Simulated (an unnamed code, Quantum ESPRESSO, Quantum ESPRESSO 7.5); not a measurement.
**2H-WOS, 1 layer in a field-effect set-up**

How rigid are the bands of 2H-WOS, 1 layer under field-effect doping?

Program: Quantum ESPRESSO 7.5. Level of theory: plane-wave DFT, PBE, GBRV ultrasoft pseudopotentials (geometry by the unnamed code with PAW datasets; geometry under PBE). Results are calculated unless marked as measured.

## 1. The structure

The cell holds 3 atoms: 1 S, 1 W and 1 O. Cell: a = 3.053 Å, b = 3.053 Å, c = 25.022 Å, α = 90.0°, β = 90.0°, γ = 120.0°. It derives from WOS. Vacuum lies along c.

Structure file:

```cif
data_structure
_symmetry_space_group_name_H-M 'P 1'
_symmetry_Int_Tables_number 1
_cell_length_a 3.0530
_cell_length_b 3.0530
_cell_length_c 25.0222
_cell_angle_alpha 90.000
_cell_angle_beta 90.000
_cell_angle_gamma 120.000
_cell_volume 201.97
loop_
_atom_site_label
_atom_site_type_symbol
_atom_site_fract_x
_atom_site_fract_y
_atom_site_fract_z
_atom_site_occupancy
S1 S 0.33333 0.66667 0.43961 1
W2 W 0.00000 0.00000 0.51203 1
O3 O 0.33333 0.66667 0.56039 1
```

This sheet is a model structure: its symmetry is held, and its stability is not tested here.

## 2. Relaxation with the unnamed code

The geometry comes first, from a plane-wave PAW code, so that the later runs on this slab share one structure.

Input file input.yaml:

```yaml
crystal:
  lattice:
    - [3.052956, 0.0, 0.0]
    - [-1.526478, 2.6439374526, 0.0]
    - [0.0, 0.0, 25.022203858]
  atoms:
    - { symbol: S, position: [0.3333333333, 0.6666666667, 0.4396095589] }
    - { symbol: W, position: [0.0, 0.0, 0.5120317842] }
    - { symbol: O, position: [0.3333333333, 0.6666666667, 0.5603904411] }
kpoints:
  mp_grid: { grid: [12, 12, 1] }
hamiltonian:
  xc: pbe
scf:
  occupations: { method: fermi_dirac, width: 0.05 }
  convergence: { dr2_threshold: 1.0e-08 }
efield:
  axis: 3
  dipole_correction: true
  ramp_position: 0.97
  ramp_width: 0.04
relax:
  f_tol: 0.01
  cell: { fix: [c, alpha, beta] }
output:
  write_potential: true
  write_density: true
  volumetric_format: npy
```

Launch:

```
> dft run input.yaml --threads 4 --pin off --max-ram 8192MiB --backend cpu --events-out ev --progress --plain --runs-dir out
```

Numbers of over 12 decimals in the logs are rounded to 6 here.

The log of the run:

```text
Warning: relax.cell: scf.convergence.dr2_threshold = 1e-8 eV is looser than the 3e-10 eV advised for a relaxation that steers and ends on the stress (1e-10 eV for each atom of the cell: 3). What an SCF threshold leaves in a stress goes as its square root, and in the free energy as the threshold itself, and one threshold admits the most on a small cell: [figures from the program's tests cut] Set scf.convergence.dr2_threshold to 3e-10 eV or tighter. The threshold is an SCF's pass mark: one that does not reach it within its budget of iterations ends unconverged, or closes short of it on a stop that the run arms, and scf.convergence.dr2_threshold's page says what that costs each kind of run
Engine: dft, aarch64-unknown-linux-gnu
Pseudopotentials: kind: paw
Pseudopotential: S, paw, valence charge 6, recommended cutoff 420 eV (normal), S.paw
Pseudopotential: W, paw, valence charge 14, recommended cutoff 420 eV (normal), W.paw
Pseudopotential: O, paw, valence charge 6, recommended cutoff 420 eV (normal), O.paw
Functional definition: PBE
  parameter kappa = 0.804
  parameter beta = 0.066725
  exchange = pbe_x(kappa = kappa, mu = beta*pi^2/3)
  correlation = pbe_c(beta = beta)
Crystal: 3 atoms, lattice volume = 201.975 Å³
Basis set: ecut = 420 eV, 3911 PW (Γ), exchange–correlation on 48×48×360 points (8 copies of the dense FFT grid, shifted against one another)
Bands: 17, of which v1, the nominal top of the filled ones, is band 13 counted from 1 (12 counted from 0)
Symmetry: 6 space group operations
Space group: P3m1 (ITA 156), of the structure as read, at distance tolerance 5.9e-5 Å
k-points: 19 of 144 (time reversal used)
Non-local potential: S, projectors of the file, l = 0: 2, l = 1: 2, l = 2: 2
Non-local potential: W, projectors of the file, l = 0: 3, l = 1: 2, l = 2: 2, l = 3: 1
Non-local potential: O, projectors of the file, l = 0: 2, l = 1: 2, l = 2: 1
PAW form: soft (Blöchl's): semilocal exchange-correlation on the pseudo side does not see the compensation charge
PAW one-centre angular grid: S, 110 points (default); XC on 64 Gauss nodes
PAW one-centre angular grid: W, 590 points (default); XC on 64 Gauss nodes
PAW one-centre angular grid: O, 110 points (default); XC on 64 Gauss nodes
Initial density: superposition of atomic densities (neutral atoms: chi_scale 0, normalization atom), corrected by the library's trained network
Initial wavefunctions: pseudopotential atomic-orbital guess
Functional: x = pbe(κ = 0.804, μ = 0.219515), c = pbe(β = 0.066725)
SCF iter   1: F=—  HF=-11855.275048 eV  |F-HF|=—  |Δ(HF+E_count)|=         —  Δρ=3.54e-3  dr2=2.88e-2  ethr=1.77e-3  p=-0.071 e·Å  D=-6.39e-2 V/Å  ΔV_dip=1.60 eV  dr2_dipole=3.06e-4  V_vac-E_F(+/−)=6.20/4.60 eV  ⟨swp⟩=9.4  Hψ=2263  notcnv=0
efield: sawtooth ramp at fractional position 0.9700 (set: `efield.ramp_position`, or a place that a band, a saddle search or an elastic batch's reference lends), width 0.0400; the density the first Hamiltonian is built on has a dipole p = -0.071 e·Å; the dipole correction subtracts the counter field D = -6.39e-2 V/Å, which shifts the + side's vacuum level by +1.60 eV against the − side's; the planar-averaged density in the ramp window peaks in size at 5.3e-6 e/Å³
preconditioner: auto → none  [insulator: Δε(μ)=1.435 eV  Ē_g=9.228 eV  σ=0.050 eV  W_gap=1.00  n_scr=14 (ndim 8)  ℏωp=11.1 eV  f_vac=0.746  D(μ)=0.00/eV (n_scr^D=0)  ε∞_Penn≈2.4]
SCF iter   2: F=—  HF=-11855.287529 eV  |F-HF|=—  |Δ(HF+E_count)|=   1.25e-2  Δρ=4.40e-3  dr2=9.64e-2  ethr=1.11e-4  p=-0.058 e·Å  D=-5.22e-2 V/Å  ΔV_dip=1.31 eV  dr2_dipole=1.25e-2  V_vac-E_F(+/−)=5.81/4.51 eV  ⟨swp⟩=3.9  Hψ=962  notcnv=0
SCF iter   3: F=—  HF=-11855.285911 eV  |F-HF|=—  |Δ(HF+E_count)|=   1.62e-3  Δρ=3.23e-3  dr2=1.09e-1  ethr=1.11e-4  p=-0.091 e·Å  D=-8.16e-2 V/Å  ΔV_dip=2.04 eV  dr2_dipole=1.65e-2  V_vac-E_F(+/−)=6.16/4.12 eV  ⟨swp⟩=3.0  Hψ=653  notcnv=0
SCF iter   4: F=—  HF=-11855.280326 eV  |F-HF|=—  |Δ(HF+E_count)|=   5.59e-3  Δρ=2.40e-3  dr2=4.41e-2  ethr=1.11e-4  p=-0.086 e·Å  D=-7.69e-2 V/Å  ΔV_dip=1.93 eV  dr2_dipole=6.52e-3  V_vac-E_F(+/−)=6.12/4.20 eV  ⟨swp⟩=1.0  Hψ=459  notcnv=0
SCF iter   5: F=—  HF=-11855.277131 eV  |F-HF|=—  |Δ(HF+E_count)|=   3.20e-3  Δρ=7.40e-4  dr2=2.72e-3  ethr=1.11e-4  p=-0.080 e·Å  D=-7.15e-2 V/Å  ΔV_dip=1.79 eV  dr2_dipole=3.38e-4  V_vac-E_F(+/−)=6.05/4.26 eV  ⟨swp⟩=2.0  Hψ=395  notcnv=0
SCF iter   6: F=—  HF=-11855.277194 eV  |F-HF|=—  |Δ(HF+E_count)|=   6.32e-5  Δρ=1.48e-4  dr2=3.11e-5  ethr=1.05e-5  p=-0.079 e·Å  D=-7.11e-2 V/Å  ΔV_dip=1.78 eV  dr2_dipole=2.57e-6  V_vac-E_F(+/−)=6.04/4.26 eV  ⟨swp⟩=2.0  Hψ=391  notcnv=0
SCF iter   7: F=—  HF=-11855.277235 eV  |F-HF|=—  |Δ(HF+E_count)|=   4.08e-5  Δρ=3.40e-5  dr2=1.79e-6  ethr=1.20e-7  p=-0.079 e·Å  D=-7.10e-2 V/Å  ΔV_dip=1.78 eV  dr2_dipole=1.33e-7  V_vac-E_F(+/−)=6.04/4.26 eV  ⟨swp⟩=3.5  Hψ=653  notcnv=0
SCF iter   8: F=—  HF=-11855.277256 eV  |F-HF|=—  |Δ(HF+E_count)|=   2.13e-5  Δρ=7.65e-6  dr2=1.00e-7  ethr=6.89e-9  p=-0.079 e·Å  D=-7.09e-2 V/Å  ΔV_dip=1.77 eV  dr2_dipole=3.37e-9  V_vac-E_F(+/−)=6.04/4.26 eV  ⟨swp⟩=2.3  Hψ=509  notcnv=0
SCF iter   9: F=-11855.277256 eV  HF=-11855.277256 eV  |F-HF|=1.31e-8  |Δ(HF+E_count)|=   3.23e-8  Δρ=2.24e-6  dr2=8.33e-9  ethr=3.85e-11  p=-0.079 e·Å  D=-7.09e-2 V/Å  ΔV_dip=1.78 eV  dr2_dipole=8.86e-10  V_vac-E_F(+/−)=6.04/4.26 eV  ⟨swp⟩=9.7  Hψ=2759  notcnv=0
SCF 1 converged in 9 iterations: F = -11855.277256 eV  dr2 = 8.33e-9
  greatest PAW one-centre occupation: 1.000 electrons in one spin orbital (limit 2), on the W atom at site 1 (counted from 0), in its partial waves of l = 0
relax step   1: F+E_penalty+E_count = -11855.27725610 eV  Δ(F+E_penalty+E_count) = +0.000e0 eV  max|allowed force component| = 3.108e0 eV/Å  Δτ_max = 0.0000 Å  P = -3.952 GPa  Ω = 201.975 Å³  fix = [c, alpha, beta]  reactions: c -5.787 GPa  (9 SCF iters, accepted)
Crystal: 3 atoms, lattice volume = 199.056 Å³
Basis set: ecut = 420 eV, 3839 PW (Γ), exchange–correlation on 48×48×360 points (8 copies of the dense FFT grid, shifted against one another)
Initial density: handed on by an earlier stage of this run
Initial wavefunctions: those handed on with the density
iter 1 solved again at ethr=6.18e-4 eV; its pass at ethr=3.10e-3 eV (dr2=1.61e-1 eV) is discarded
SCF iter   1: F=—  HF=-11855.639558 eV  |F-HF|=—  |Δ(HF+E_count)|=         —  Δρ=1.04e-2  dr2=1.84e-1  ethr=6.18e-4  p=-0.078 e·Å  D=-7.09e-2 V/Å  ΔV_dip=1.78 eV  dr2_dipole=1.91e-3  V_vac-E_F(+/−)=6.09/4.31 eV  ⟨swp⟩=1.7  Hψ=2674  notcnv=0
[...]
SCF iter   9: F=-11855.673480 eV  HF=-11855.673480 eV  |F-HF|=4.20e-10  |Δ(HF+E_count)|=   1.60e-9  Δρ=1.09e-6  dr2=1.45e-9  ethr=3.85e-11  p=-0.073 e·Å  D=-6.73e-2 V/Å  ΔV_dip=1.69 eV  dr2_dipole=8.70e-13  V_vac-E_F(+/−)=5.71/4.02 eV  ⟨swp⟩=11.8  Hψ=2548  notcnv=0
SCF 3 converged in 9 iterations: F = -11855.673480 eV  dr2 = 1.45e-9
relax step   3: F+E_penalty+E_count = -11855.67348008 eV  Δ(F+E_penalty+E_count) = -8.039e-2 eV  max|allowed force component| = 4.397e-1 eV/Å  Δτ_max = 0.0837 Å  P = -0.279 GPa  Ω = 194.869 Å³  energy of the carried Pulay correction = +3.076e-3 eV  fix = [c, alpha, beta]  reactions: c -0.797 GPa  (9 SCF iters, accepted)
[...]
relax step   4: F+E_penalty+E_count = -11855.67915782 eV  Δ(F+E_penalty+E_count) = -5.678e-3 eV  max|allowed force component| = 5.688e-2 eV/Å  Δτ_max = 0.0181 Å  P = -0.075 GPa  Ω = 196.054 Å³  energy of the carried Pulay correction = +2.555e-3 eV  fix = [c, alpha, beta]  reactions: c -0.065 GPa  (8 SCF iters, accepted)
[...]
relax step   5: F+E_penalty+E_count = -11855.67939960 eV  Δ(F+E_penalty+E_count) = -2.418e-4 eV  max|allowed force component| = 1.289e-2 eV/Å  Δτ_max = 0.0012 Å  P = +0.019 GPa  Ω = 195.759 Å³  energy of the carried Pulay correction = +2.685e-3 eV  fix = [c, alpha, beta]  reactions: c +0.019 GPa  (6 SCF iters, accepted)
[...]
relax step   6: F+E_penalty+E_count = -11855.67937180 eV  Δ(F+E_penalty+E_count) = +2.781e-5 eV  max|allowed force component| = 2.621e-3 eV/Å  Δτ_max = 0.0003 Å  P = -0.001 GPa  Ω = 195.835 Å³  energy of the carried Pulay correction = +2.651e-3 eV  fix = [c, alpha, beta]  reactions: c +0.004 GPa  (5 SCF iters, accepted)
Initial wavefunctions: pseudopotential atomic-orbital guess (no wavefunctions were taken with the density)
iter 1 solved again at ethr=7.04e-7 eV; its pass at ethr=3.10e-3 eV (dr2=1.83e-4 eV) is discarded
SCF iter   1: F=—  HF=-11855.677150 eV  |F-HF|=—  |Δ(HF+E_count)|=         —  Δρ=8.18e-5  dr2=2.05e-6  ethr=7.04e-7  p=-0.070 e·Å  D=-6.46e-2 V/Å  ΔV_dip=1.62 eV  dr2_dipole=7.45e-9  V_vac-E_F(+/−)=5.66/4.04 eV  ⟨swp⟩=3.9  Hψ=3448  notcnv=0
efield: sawtooth ramp at fractional position 0.9700 (set: `efield.ramp_position`, or a place that a band, a saddle search or an elastic batch's reference lends), width 0.0400; the density the first Hamiltonian is built on has a dipole p = -0.070 e·Å; the dipole correction subtracts the counter field D = -6.46e-2 V/Å, which shifts the + side's vacuum level by +1.62 eV against the − side's; the planar-averaged density in the ramp window peaks in size at 3.2e-6 e/Å³
SCF iter   2: F=—  HF=-11855.677210 eV  |F-HF|=—  |Δ(HF+E_count)|=   6.03e-5  Δρ=4.56e-5  dr2=3.81e-6  ethr=7.89e-9  p=-0.070 e·Å  D=-6.45e-2 V/Å  ΔV_dip=1.61 eV  dr2_dipole=3.50e-7  V_vac-E_F(+/−)=5.66/4.04 eV  ⟨swp⟩=3.6  Hψ=749  notcnv=0
SCF iter   3: F=—  HF=-11855.677212 eV  |F-HF|=—  |Δ(HF+E_count)|=   1.33e-6  Δρ=4.38e-5  dr2=1.20e-5  ethr=7.89e-9  p=-0.070 e·Å  D=-6.48e-2 V/Å  ΔV_dip=1.62 eV  dr2_dipole=1.89e-6  V_vac-E_F(+/−)=5.66/4.04 eV  ⟨swp⟩=2.7  Hψ=510  notcnv=0  recentre
SCF iter   4: F=—  HF=-11855.677211 eV  |F-HF|=—  |Δ(HF+E_count)|=   1.05e-6  Δρ=1.65e-5  dr2=1.14e-6  ethr=7.89e-9  p=-0.070 e·Å  D=-6.45e-2 V/Å  ΔV_dip=1.61 eV  dr2_dipole=1.13e-7  V_vac-E_F(+/−)=5.66/4.04 eV  ⟨swp⟩=2.5  Hψ=478  notcnv=0
SCF iter   5: F=—  HF=-11855.677210 eV  |F-HF|=—  |Δ(HF+E_count)|=   4.23e-8  Δρ=5.21e-6  dr2=1.90e-8  ethr=4.38e-9  p=-0.070 e·Å  D=-6.46e-2 V/Å  ΔV_dip=1.62 eV  dr2_dipole=9.22e-10  V_vac-E_F(+/−)=5.66/4.04 eV  ⟨swp⟩=2.1  Hψ=386  notcnv=0
SCF iter   6: F=-11855.677210 eV  HF=-11855.677210 eV  |F-HF|=5.71e-10  |Δ(HF+E_count)|=   9.21e-9  Δρ=1.76e-6  dr2=2.08e-9  ethr=3.85e-11  p=-0.070 e·Å  D=-6.46e-2 V/Å  ΔV_dip=1.62 eV  dr2_dipole=4.41e-11  V_vac-E_F(+/−)=5.66/4.04 eV  ⟨swp⟩=13.7  Hψ=2910  notcnv=0
SCF 7 converged in 6 iterations: F = -11855.677210 eV  dr2 = 2.08e-9
relax step   7: F+E_penalty+E_count = -11855.67721050 eV  Δ(F+E_penalty+E_count) = +2.161e-3 eV  max|allowed force component| = 2.553e-3 eV/Å  Δτ_max = 0.0000 Å  P = -0.020 GPa  Ω = 195.835 Å³  fix = [c, alpha, beta]  reactions: c -0.005 GPa  stress off target by 2.80e-2 GPa on what of the cell is left free  SCF on the basis re-selected at this cell (its energy is not comparable with the rows above)  (6 SCF iters)
basis re-selected at this cell: Δ(F+E_penalty+E_count) = +2.161e-3 eV, ΔP = -0.019 GPa vs the last step (what re-selecting the basis moved, of the pressure what is left beyond the Pulay correction that the steps carried, after the strain that the cell walked since its last selection, with what the two solves' SCF thresholds leave and, on support functions, any second-order correction that the steps lacked; it is no m [...]
WARN: The output density's exchange-correlation potential varies sharply where the density is thin. Do not read a vacuum level from v_tot or v_xc, or from such a field of the output density. On a cell that repeats whose density bears no net charge and no dipole along the vacuum's axis use v_es (v_loc + v_h of the components); under efield.dipole_correction with no amplitude use v_es + v_field, which holds any externa [...]
SCF converged after 6 iterations
Free energy (F): -11855.677210 eV
Harris-Foulkes:  -11855.677210 eV  (|F-HF|=5.71e-10)
Internal energy: -11855.677210 eV  (E = F + TS)
E sigma→0 (E₀):  -11855.677210 eV
Fermi energy:    -0.851814 eV
Dipole field:    D = -0.064568 V/Å  (p = -0.069879 e·Å, saw-weighted, corrected)
Work function:   Φ+ = 5.6576 eV   Φ− = 4.0420 eV
Levels:          The Fermi level and band energies are counted from a zero that moves with the ramp; work functions are not
--- Per-component energies (eV) ---
  E_band       = -552.054632
  E_kinetic    = 732.589718
  E_local      = -24852.250026  (includes V_loc(G=0)·N_el)
  E_nonlocal   = 76.054536
  E_hartree    = 12038.250704
  E_xc         = -438.060458
  E_vxc        = -420.670278  (∫ρ·V_xc dr)
  E_paw        = -9320.187843  (= ΣΔE_a)
  E_vpaw       = -164.954862  (= ΣTr[D̂ρ^β])
  E_aug_tail   = 0.002361  (compensation charges beyond the density's cutoff)
  E_efield     = 0.002256  (sawtooth field / dipole correction)
  E_vefield    = 0.673825  (∫n·V_field dr)
  E_ewald      = 9907.921542
  E_smearing   = -0.000000  (= −TS)
  E_closure    = -0.000000  (closes the sum)
  Σ components = -11855.677210   (vs F -11855.677210, Δ=0.00e0)
--- Forces (eV/Å), atoms counted from 1 ---
  atom   1  S     -0.00000000    -0.00000000     0.00255770
  atom   2  W     -0.00000000     0.00000000    -0.00174396
  atom   3  O      0.00000000     0.00000000    -0.00080004
  max |Σ_I F_I| component: 1.37e-5 eV/Å
--- Stress (GPa, compression-positive) ---
       -0.028023       0.000000      -0.000000
        0.000000      -0.028023      -0.000000
       -0.000000      -0.000000      -0.004613
  P = ⅓ Tr σ = -0.0202 GPa (-0.202 kbar)
--- Band table (eV; the first three rows and the last of 19) ---
  k-point 0: bands = [... 9 lower, -5.1026, -3.8450, -3.8450, -1.6140, 0.7177, 0.7177, 1.2444, 1.2444]
  k-point 1: bands = [... 9 lower, -5.0982, -4.0879, -3.9544, -1.7436, 0.6048, 0.7239, 1.0515, 1.3891]
  k-point 2: bands = [... 9 lower, -5.4410, -4.4007, -4.1572, -2.1978, 0.4217, 0.6852, 0.9761, 1.8166]
  k-point 18: bands = [... 9 lower, -6.6463, -5.8212, -4.8197, -2.5644, -0.0691, 1.5139, 2.3661, 3.1150]
--- Relaxed structure (6 steps of the walk, 6 accepted, 1 SCFs on fresh bases) ---
  F+E_penalty+E_count = -11855.67721050 eV   max|allowed force component| = 2.553e-3 eV/Å   (the final SCF, on the basis selected at the relaxed cell)
  cell:  # Å, volume = 195.8354 Å³
    - [3.006198, 0, 0]
    - [-1.503099, 2.603444, 0]
    - [0, 0, 25.022203858]
  atoms:
    - { symbol: S, position: [0.333333, 0.666667, 0.444934] }
    - { symbol: W, position: [-5.37378585892547e-19, -3.700743415524894e-17, 0.510260] }
    - { symbol: O, position: [0.333333, 0.666667, 0.556838] }
```

The job ended after 11 s (4 threads of Arm Neoverse V2, shared host; peak memory 0.49 GiB).

Relaxation path:

| step | energy less that of the first step (eV) | largest force component (eV/Å) | pressure (GPa) | volume (Å³) |
| --- | --- | --- | --- | --- |
| 1 | 0.0000 | 3.1080 | -3.95 | 201.97 |
| 2 | -0.3158 | 1.9007 | 0.93 | 199.06 |
| 3 | -0.3962 | 0.4397 | -0.28 | 194.87 |
| 4 | -0.4019 | 0.0569 | -0.08 | 196.05 |
| 5 | -0.4021 | 0.0129 | 0.02 | 195.76 |
| 6 | -0.4021 | 0.0026 | 0.00 | 195.84 |
| 7* | -0.4000 | 0.0026 | -0.02 | 195.84 |

Relaxation steps marked * repeat the geometry before them on a plane-wave basis chosen anew for their cell, so energy and pressure can jump there.

| cell as run | before | after | change |
| --- | --- | --- | --- |
| a (Å) | 3.053 | 3.006 | -1.5 % |
| b (Å) | 3.053 | 3.006 | -1.5 % |

The atoms that moved most (Å, along periodic axes as changes of fractional coordinates times the final cell, across vacuum about the mean position):

| atom | dx | dy | dz | length |
| --- | --- | --- | --- | --- |
| S1 | 0.000 | 0.000 | 0.133 | 0.133 |
| O3 | 0.000 | 0.000 | -0.089 | 0.089 |
| W2 | 0.000 | 0.000 | -0.044 | 0.044 |

The relaxed structure:

```cif
data_structure
_symmetry_space_group_name_H-M 'P 1'
_symmetry_Int_Tables_number 1
_cell_length_a 3.0062
_cell_length_b 3.0062
_cell_length_c 25.0222
_cell_angle_alpha 90.000
_cell_angle_beta 90.000
_cell_angle_gamma 120.000
_cell_volume 195.84
loop_
_atom_site_label
_atom_site_type_symbol
_atom_site_fract_x
_atom_site_fract_y
_atom_site_fract_z
_atom_site_occupancy
S1 S 0.33333 0.66667 0.44493 1
W2 W 0.00000 0.00000 0.51026 1
O3 O 0.33333 0.66667 0.55684 1
```

Read from the output:

| Property | Result |
| --- | --- |
| free energy | -11855.6772 eV |
| Fermi energy | -0.8518 eV |
| gap by band count | 1.545 eV |
| symmetry operations | 6 |
| dipole along the normal | -0.06988 e·Å |
| vacuum level at the upper face over a Fermi level inside the gap | 5.658 eV |
| vacuum level at the lower face over a Fermi level inside the gap | 4.042 eV |

[end of part 1 of 8]

[Logs are printed without paths, hosts, clocks, repeated set-up lines and the standing remarks that a program may print on its own settings, such as how far it seeks lower states.]

[Hosts, paths, dates, database ids (printed as entryN), source tags and the programs' standing remarks are cut or masked in the printed files.]

[Maps of the electrostatic potential energy from the unnamed code leave out the sawtooth potential of an applied field or a dipole correction, so their vacuum need not be flat; planar profiles and work functions include it.]
